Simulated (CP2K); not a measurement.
# Near-edge X-ray absorption of pyrimidine by TDDFT, part 2 of 2

Aim: the absorption lines of gas-phase pyrimidine (N K edge), atom by atom, and how they depend on functional, basis and the core-level correction.

CP2K 2026.2; core excitations of pyrimidine by linear-response TDDFT with core-valence separation.

So far. Step 4 (GW2X correction, N K edge): Against PBEh(45%) in aug-cc-pVDZ, the leading line moves by +4.90 eV, to 399.75 eV. Step 5 (Another functional, N K edge): Against PBEh(45%) in aug-cc-pVDZ, the leading line moves by +4.82 eV, to 399.67 eV; the strength of N3's goes from 0.0506 to 0.0586. The next line of N3 over the strength cut lies 6.72 eV higher, against 5.75.

### Step 6. Another basis, N K edge

Level of this step: core excitations by linear-response TDDFT with core-valence separation, all-electron GAPW, PBEh(45%) (CP2K).

Changed: basis from aug-cc-pVDZ to pc-2.

The input, run.inp:

```
&GLOBAL
  PROJECT mol
  RUN_TYPE ENERGY
  PRINT_LEVEL LOW
  PREFERRED_DIAG_LIBRARY SCALAPACK
&END GLOBAL
&FORCE_EVAL
  &DFT
    BASIS_SET_FILE_NAME EMSL_BASIS_SETS
    POTENTIAL_FILE_NAME POTENTIAL
    AUTO_BASIS RI_XAS MEDIUM
    CHARGE 0
    &MGRID
      CUTOFF 300
      REL_CUTOFF 50
      NGRIDS 5
    &END MGRID
    &QS
      METHOD GAPW
    &END QS
    &POISSON
      PERIODIC NONE
      PSOLVER WAVELET
    &END POISSON
    &SCF
      SCF_GUESS ATOMIC
      EPS_SCF 1.0E-07
      MAX_SCF 60
    &END SCF
    &XC
      &XC_FUNCTIONAL
        &HYB_GGA_XC_PBEH
          _BETA 0.45
        &END HYB_GGA_XC_PBEH
      &END XC_FUNCTIONAL
      &HF
        FRACTION 0.45
        &MEMORY
          MAX_MEMORY 6000
        &END MEMORY
      &END HF
    &END XC
    &XAS_TDP
      &DONOR_STATES
        DEFINE_EXCITED BY_INDEX
        ATOM_LIST 3
        STATE_TYPES 1s
        N_SEARCH 6
        LOCALIZE
      &END DONOR_STATES
      TAMM_DANCOFF T
      N_EXCITED 30
      GRID N 150 200
      &KERNEL
        RI_REGION 3
        &XC_FUNCTIONAL
          &HYB_GGA_XC_PBEH
            _BETA 0.45
          &END HYB_GGA_XC_PBEH
        &END XC_FUNCTIONAL
        &EXACT_EXCHANGE
          FRACTION 0.45
        &END EXACT_EXCHANGE
      &END KERNEL
    &END XAS_TDP
    &LOCALIZE
    &END LOCALIZE
  &END DFT
  &SUBSYS
    &CELL
      ABC 13 13 13
      PERIODIC NONE
    &END CELL
    &TOPOLOGY
      &CENTER_COORDINATES
      &END CENTER_COORDINATES
    &END TOPOLOGY
    &COORD
      C    -1.139485    0.081126    0.000788
      C    -0.494744   -1.155341   -0.039806
      N     0.844312   -1.267182   -0.042642
      C     1.523458   -0.108316   -0.001551
      N     1.016705    1.135180    0.043354
      C    -0.325568    1.213509    0.041990
      H    -2.225747    0.158982    0.000015
      H    -1.059858   -2.090239   -0.072004
      H     2.613680   -0.186573   -0.005260
      H    -0.752753    2.218854    0.075116
    &END COORD
    &KIND C
      BASIS_SET pc-2
      POTENTIAL ALL
    &END KIND
    &KIND N
      BASIS_SET pc-2
      POTENTIAL ALL
    &END KIND
    &KIND H
      BASIS_SET pc-2
      POTENTIAL ALL
    &END KIND
  &END SUBSYS
&END FORCE_EVAL
```

Launch:

```
> OMP_NUM_THREADS=4 cp2k.psmp -i run.inp -o run.out
```

Numbers of over 12 decimals in the logs are rounded to 6 here.

What it wrote:

```text
 [... SCF ...]
 Total energy:                                              -264.122245
 [...]
  # Start of calculations for donor state of type 1s for atom   3 of kind N
    The following localized MO(s) have been associated with the donor state(s)
    based on the overlap with the components of a minimal STO basis:
                                             Spin   MO index     overlap(sum)
                                                1          2          0.99878
    The next best overlap for spin 1 is 0.00000 for MO with index    1
    Mulliken population analysis retricted to the associated MO(s) yields:
                                                  Spin  MO index     charge
                                                     1         2      0.999
    Calculations done:
    First singlet XAS excitation energy (eV):                394.390742
  !===========================================================================!
  !     End of TDDFPT driven X-rays absorption spectroscopy calculations      !
  !===========================================================================!
 ENERGY| Total FORCE_EVAL ( QS ) energy [hartree]           -264.122245
```

Run time: 61 s. Hardware: 4 threads of Arm Neoverse V1, shared host; peak memory 3 GiB; 2.9 min of CPU time.

Against PBEh(45%) in aug-cc-pVDZ, the leading line moves by -0.46 eV, to 394.39 eV; the strength of N3's goes from 0.0506 to 0.0533. The next line of N3 over the strength cut lies 6.27 eV higher, against 5.75.

| atom | energy (eV) | states | strength, one atom |
| --- | --- | --- | --- |
| N3 (bonded to 2 C), 2 alike | 394.39 | 1 | 0.0533 |
|  | 400.66 | 1 | 0.0035 |
|  | 401.06 | 1 | 0.0102 |
|  | 402.21 | 1 | 0.0095 |

### Step 7. Full TDDFT, N K edge

Changed: the Tamm–Dancoff approximation dropped. The orbitals of the earlier run with this functional and basis are copied in, so most of the SCF is skipped.

The input, run.inp:

```
&GLOBAL
  PROJECT mol
  RUN_TYPE ENERGY
  PRINT_LEVEL LOW
  PREFERRED_DIAG_LIBRARY SCALAPACK
&END GLOBAL
&FORCE_EVAL
  &DFT
    BASIS_SET_FILE_NAME EMSL_BASIS_SETS
    POTENTIAL_FILE_NAME POTENTIAL
    AUTO_BASIS RI_XAS MEDIUM
    CHARGE 0
    &MGRID
      CUTOFF 300
      REL_CUTOFF 50
      NGRIDS 5
    &END MGRID
    &QS
      METHOD GAPW
    &END QS
    &POISSON
      PERIODIC NONE
      PSOLVER WAVELET
    &END POISSON
    &SCF
      SCF_GUESS RESTART
      EPS_SCF 1.0E-07
      MAX_SCF 60
    &END SCF
    &XC
      &XC_FUNCTIONAL
        &HYB_GGA_XC_PBEH
          _BETA 0.45
        &END HYB_GGA_XC_PBEH
      &END XC_FUNCTIONAL
      &HF
        FRACTION 0.45
        &MEMORY
          MAX_MEMORY 6000
        &END MEMORY
      &END HF
    &END XC
    &XAS_TDP
      &DONOR_STATES
        DEFINE_EXCITED BY_INDEX
        ATOM_LIST 3
        STATE_TYPES 1s
        N_SEARCH 6
        LOCALIZE
      &END DONOR_STATES
      TAMM_DANCOFF F
      N_EXCITED 30
      GRID N 150 200
      &KERNEL
        RI_REGION 3
        &XC_FUNCTIONAL
          &HYB_GGA_XC_PBEH
            _BETA 0.45
          &END HYB_GGA_XC_PBEH
        &END XC_FUNCTIONAL
        &EXACT_EXCHANGE
          FRACTION 0.45
        &END EXACT_EXCHANGE
      &END KERNEL
    &END XAS_TDP
    &LOCALIZE
    &END LOCALIZE
  &END DFT
  &SUBSYS
    &CELL
      ABC 13 13 13
      PERIODIC NONE
    &END CELL
    &TOPOLOGY
      &CENTER_COORDINATES
      &END CENTER_COORDINATES
    &END TOPOLOGY
    &COORD
      C    -1.139485    0.081126    0.000788
      C    -0.494744   -1.155341   -0.039806
      N     0.844312   -1.267182   -0.042642
      C     1.523458   -0.108316   -0.001551
      N     1.016705    1.135180    0.043354
      C    -0.325568    1.213509    0.041990
      H    -2.225747    0.158982    0.000015
      H    -1.059858   -2.090239   -0.072004
      H     2.613680   -0.186573   -0.005260
      H    -0.752753    2.218854    0.075116
    &END COORD
    &KIND C
      BASIS_SET aug-cc-pVDZ
      POTENTIAL ALL
    &END KIND
    &KIND N
      BASIS_SET aug-cc-pVDZ
      POTENTIAL ALL
    &END KIND
    &KIND H
      BASIS_SET aug-cc-pVDZ
      POTENTIAL ALL
    &END KIND
  &END SUBSYS
&END FORCE_EVAL
```

What it wrote:

```text
 [... SCF ...]
 Total energy:                                              -264.064412
 [...]
  # Start of calculations for donor state of type 1s for atom   3 of kind N
    The following localized MO(s) have been associated with the donor state(s)
    based on the overlap with the components of a minimal STO basis:
                                             Spin   MO index     overlap(sum)
                                                1          2          0.99265
    The next best overlap for spin 1 is 0.00000 for MO with index    1
    Mulliken population analysis retricted to the associated MO(s) yields:
                                                  Spin  MO index     charge
                                                     1         2      0.993
    Calculations done:
    First singlet XAS excitation energy (eV):                394.846168
  !===========================================================================!
  !     End of TDDFPT driven X-rays absorption spectroscopy calculations      !
  !===========================================================================!
 ENERGY| Total FORCE_EVAL ( QS ) energy [hartree]           -264.064412
```

Wall time 14 s (4 threads); peak memory 1.9 GiB.

Against PBEh(45%) in aug-cc-pVDZ, the leading lines stay where they were.

### Step 8. The N K edge level by level

```
           level  exact exchange (%)  N3 (eV)
       PBEh(45%)                  45   394.85
       PBEh(60%)                  60   399.67
PBEh(45%) + GW2X                  45   399.75
```

Leading lines.

### Step 9. What came out

| Quantity | Value |
| --- | --- |
| N 1s ionisation energy, PBEh(45%) + GW2X | N3 405.85 eV |
| N K edge, leading lines, PBEh(45%) + GW2X | N3 399.75 eV |

**Reading.** At the N K edge the leading line of N3 moves from 394.9 eV (PBEh(45%)) to 399.7 eV (PBEh(60%)); with GW2X it lies at 399.8 eV (PBEh(45%)). Lines are vertical, at one geometry, with no vibrational structure. GW2X ionisation energies and lines can be off by 1 to 2 eV either way, and a good line position may hide errors that cancel. These values hold no scalar relativity, about 0.2 eV for N 1s. Rydberg lines, and the discretised continuum above threshold, depend on the basis and the box.

[Banner, clock and machine lines of the logs are left out without a mark of their own.]

[Logs are printed without paths, hosts, clocks, repeated set-up lines and the standing remarks that a program may print on its own settings, such as how far it seeks lower states.]

[Hosts, paths, dates, database ids (printed as entryN), source tags and the programs' standing remarks are cut or masked in the printed files.]
